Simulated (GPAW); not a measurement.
HgBr2 (2H monolayer), treated twice.

The cell holds 3 atoms: 1 Hg and 2 Br. Cell: a = 3.979 Å, b = 3.979 Å, c = 14.200 Å, α = 90.0°, β = 90.0°, γ = 120.0°. Vacuum lies along c.

```xyz
3
Lattice="3.9786 0.0000 0.0000 -1.9893 3.4455 0.0000 0.0000 0.0000 14.2000" Properties=species:S:1:pos:R:3
Hg    0.0000    2.2970    7.1000
Br    1.9893    1.1485    8.8689
Br    1.9893    1.1485    5.3311
```

The structure was relaxed with PBE. The runs that relaxed it are not among those shown. Spin-orbit coupling is left out unless a run names it.

The first (GPAW, one-shot HSE06 on PBE, PAW, 6×6×1 mesh, static) moved the gap on the mesh from 1.78 eV to 2.67 eV.

**Question.** What gap does the second give (GPAW, G0W0 on PBE, extrapolated in the cutoff, PAW, 6×6×1 mesh, screening to 80 eV, full frequency, Hilbert transform)?

3.51 eV, that is +0.83 eV from the first. The hybrid holds a fixed share of exchange, while G0W0 computes the screening of this system.

These stock PAW sets were not made for GW; the filled d or f shell of Br lies in the frozen core, which bears on start and correction.

In the G0W0, extrapolated in the cutoff run levels were corrected at 1 k point alone, so a gap called «on the mesh» is the least over those, and an edge elsewhere would be missed.

Wall times in the study that this comes from, which may hold more runs than are used here (GPAW, HgBr2, 3 atoms, cutoff 450 eV), all on 4 MPI ranks of Arm Neoverse V1, shared host:

| run | level | k-mesh | bands | screening cutoff | frequencies | wall time |
| --- | --- | --- | --- | --- | --- | --- |
| SCF | PBE | 9×9×1 | – | – | – | 8.9 s |
| states at fixed density | PBE | 6×6×1 | 326 | – | – | 2.4 min |
| hybrid levels | HSE06 on PBE | 6×6×1 | – | – | – | 3.9 s |
| G0W0 | PBE | 6×6×1 | – | 80 eV | full frequency | 4.9 min |

Each time is that of one step. Some steps read the files of earlier runs, which need not all be listed here.

[Paths, hosts, dates, memory and timing lines, banners, echoed tables and standing remarks are left out of the program output.]

[Logs are printed without paths, hosts, clocks, repeated set-up lines and the standing remarks that a program may print on its own settings, such as how far it seeks lower states.]

[Runs of the session that timed out or met a known fault of the program may be left out.]

[Hosts, paths, dates, database ids (printed as entryN), source tags and the programs' standing remarks are cut or masked in the printed files.]
